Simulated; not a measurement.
# Dipole repulsion and the weakening of the Li–Pt(100) bond between 1/9 and 1/4 monolayer

Lithium on platinum lowers the work function, and each further Li atom is bound less firmly than the earlier ones. Anyone who uses an alkali metal to promote a catalyst or to make a surface emit electrons more easily has to know what limits the coverage. The adatoms carry dipoles that all point the same way and so repel. The question is how much of the weakening between 1/9 and 1/4 monolayer (ML) this repulsion explains, if the dipoles are read from the work function alone. The first attempt below contains an error in the repulsion energy, which is found and corrected further on.

## From work function to repulsion

An adatom of charge $q$ at height $d$ above the image plane has the dipole $\mu=qd$. With $n$ adatoms an area, the charges and the screening charge on the image plane act as a capacitor of plate distance $d$, and the work function changes by

$$\Delta\phi=-\frac{e\,n\,\mu}{\varepsilon_0}.$$

Two adatoms a distance $r$ apart repel directly, and each is attracted by the other's image:

$$w(r)=\frac{q^2}{4\pi\varepsilon_0}\left(\frac1r-\frac1{\sqrt{r^2+4d^2}}\right)\approx\frac{2\mu^2}{4\pi\varepsilon_0r^3}\qquad(r\gg 2d).$$

On a square net $\sum 1/r^3=S\,n^{3/2}$. With each pair shared between its two adatoms, rigid dipoles have the energy $K\mu^2$ an adatom, where $K=S\,n^{3/2}/4\pi\varepsilon_0$.

Real adatoms are polarisable, and the field of the others shrinks their dipoles. If $\mu_0$ is the dipole of a lone adatom and $\alpha$ its polarisability, the energy to be minimised is

$$\frac{(\mu-\mu_0)^2}{2\alpha}+K\mu^2 .$$

The minimum lies at $1/\mu=(1+2\alpha K)/\mu_0$, so that $1/\mu$ is linear in $n^{3/2}$ (Topping's result). Putting this back gives the energy $K\mu\mu_0$ an adatom.

| quantity | symbol | value | unit | origin |
| --- | --- | --- | --- | --- |
| area of the 1×1 cell | $A_1$ | 7.683 | Å² | from the measured lattice constant |
| work function of the clean face | $\phi_0$ | 5.655 | eV | computed [1] |
| work function at 1/9 ML | $\phi_1$ | 4.504 | eV | computed [1] |
| work function at 1/4 ML | $\phi_2$ | 3.465 | eV | computed [1] |
| lattice sum Σ 1/r³ over a square net, in units of n^(3/2) | $S$ | 9.034 | – | pure number |
| total energy of the clean slab, 1×1 cell | $E_{clean}$ | −50090.3311 | eV | computed [1] |
| total energy of the cell of 9 surface atoms with one Li | $E_1$ | −4.51019490×10⁵ | eV | computed [1] |
| total energy of the cell of 4 surface atoms with one Li | $E_2$ | −2.00567756×10⁵ | eV | computed [1] |

[1] Computed: unnamed code, plane-wave DFT, PBE, built-in PAW.

Constants: $e^2/4\pi\varepsilon_0$ = 14.4 eV Å.

## The dipoles

The cells hold one Li atom on nine and on four surface atoms:

$$n_1=\frac{1}{9\times7.683}=0.01446\ \text{Å}^{-2},\qquad n_2=\frac{1}{4\times7.683}=0.03254\ \text{Å}^{-2}.$$

With $\mu$ in $e$ Å and $\phi$ in eV, $e/\varepsilon_0$ becomes $4\pi\times14.4=181.0$ eV Å, and

$$\mu_1=\frac{5.655-4.504}{181.0\times0.01446}=\frac{1.151}{2.617}=0.440\ e\,\text{Å},$$

$$\mu_2=\frac{5.655-3.465}{181.0\times0.03254}=\frac{2.190}{5.888}=0.372\ e\,\text{Å}.$$

The positive end points outwards, as expected of an atom that gives charge to the metal. The straight line of $1/\mu$ against $n^{3/2}$ through these two points, carried to $n=0$, gives

$$\mu_0=\frac{n_2^{3/2}-n_1^{3/2}}{n_2^{3/2}/\mu_1-n_1^{3/2}/\mu_2}=\frac{0.004131}{0.01334-0.004674}=0.477\ e\,\text{Å}.$$

## The repulsion, first attempt

At 1/9 ML an adatom meets all the others, and each meeting costs a pair energy with the factor 2 of the image law. The lattice sum is therefore entered with that factor:

$$U_1=2\times14.4\times9.034\times0.440\times0.477\times0.01446^{3/2}=2\times0.0475=0.0950\ \text{eV}.$$

Before the same recipe is used at 1/4 ML, it can be tried on a case with a known answer: two rigid dipoles alone on the surface. Their total energy is $w=2\mu^2/4\pi\varepsilon_0r^3$. The recipe assigns this whole amount to each of them, and the two together would have $2w$. Something has been counted twice.

## The fault and its repair

The pair energy belongs to two adatoms, so each may be charged with only half of it. The derivation had done this already: the half cancelled the 2 of the image law and left $K\mu^2$, or $K\mu\mu_0$ for polarisable dipoles. Writing the 2 again undid the sharing, and a sum over all adatoms would have counted every pair twice. The correct values are

$$U_1=14.4\times9.034\times0.440\times0.477\times0.01446^{3/2}=0.0475\ \text{eV},$$

$$U_2=14.4\times9.034\times0.372\times0.477\times0.03254^{3/2}=0.135\ \text{eV},$$

and the predicted weakening of the bond is

$$\Delta U=0.135-0.0475=0.0875\ \text{eV}.$$

If both work-function shifts were wrong by the same 5%, all three dipoles would be wrong by 5% and $\Delta U$, which goes as their square, by 10%, or about 0.01 eV.

## The same change from total energies

The adsorption energy at either coverage contains the energy of one free Li atom, which drops out of the difference:

$$\begin{aligned}\Delta E_{ad}&=(E_2-4E_{clean})-(E_1-9E_{clean})\\&=[-200567.756+4\times50090.3311]\\&\quad-[-451019.490+9\times50090.3311]\\&=0.0785\ \text{eV}.\end{aligned}$$

The brackets are near −206.4 and −206.5 eV, so all printed digits of the total energies have to be kept until the last subtraction. The positive sign means a weaker bond at 1/4 ML.

| quantity | estimate | reference | unit | estimate less reference |
| --- | --- | --- | --- | --- |
| change of adsorption energy | 0.0875 | 0.0785 (a) | eV | +0.00900 |

(a) Full calculation: the total energies in the data.

The estimate is higher by 0.009 eV. The slab is thin, and the numerical noise of the reference is some hundredths of an eV, so the two values agree. Both come from the same PBE calculations; the agreement supports the electrostatic account of the change, and doesn't test the functional against experiment.

## Where the model stops

The next term in the expansion of $w(r)$ multiplies the pair energy by $1-3d^2/r^2$. If the height is taken as 1 Å for the sake of an example, then at the spacing of about 5.5 Å at 1/4 ML this takes about a tenth off the repulsion of nearest neighbours and less off that of the others. Point dipoles are thus still usable there, but not at a full layer.

Work function against coverage: the other members of the series, which the estimate doesn't use (computed: unnamed code, plane-wave DFT, PBE, built-in PAW):

| coverage (ML) | φ (eV) |
| --- | --- |
| 1.000 | 2.599 |

From 1/4 to 1 ML the number of adatoms grows fourfold, yet the total lowering of the work function grows by less than half. The dipole an adatom therefore goes on shrinking, as depolarisation requires. But the Li atoms are then only about 2.8 Å apart and form a metallic film, whose bonding a sum over dipoles can't describe.

The calculation also keeps the platinum in its 1×1 arrangement. The real clean (100) face reconstructs to a nearly hexagonal top layer, and if adsorption lifts this reconstruction, a measured heat of adsorption contains an energy that is absent here.

## What the agreement says about Li on Pt(100)

Within the noise, dipole repulsion accounts for the whole weakening between 1/9 and 1/4 ML. Lithium in this range behaves as a set of partly charged atoms, each screened by its image in the platinum, which shrink one another's dipoles as they crowd together. No further interaction, whether direct Li–Li bonding or one carried by the platinum electrons, is needed to explain the change, though a net contribution of a few hundredths of an eV, of either sign, can't be excluded.

Wall times in the study that this comes from, which may hold more runs than are used here (PBE, cutoff 420 eV), all on 4 threads of Arm Neoverse V2, shared host:

| run | formula | atoms | k-mesh | wall time |
| --- | --- | --- | --- | --- |
| relaxation of atoms | Pt | 4 | 12×12×1 | 19 s |
| relaxation of atoms | LiPt36 | 37 | 4×4×1 | 10 min |
| relaxation of atoms and DOS | LiPt16 | 17 | 6×6×1 | 2.6 min |
| relaxation of atoms | LiPt4 | 5 | 12×12×1 | 23 s |
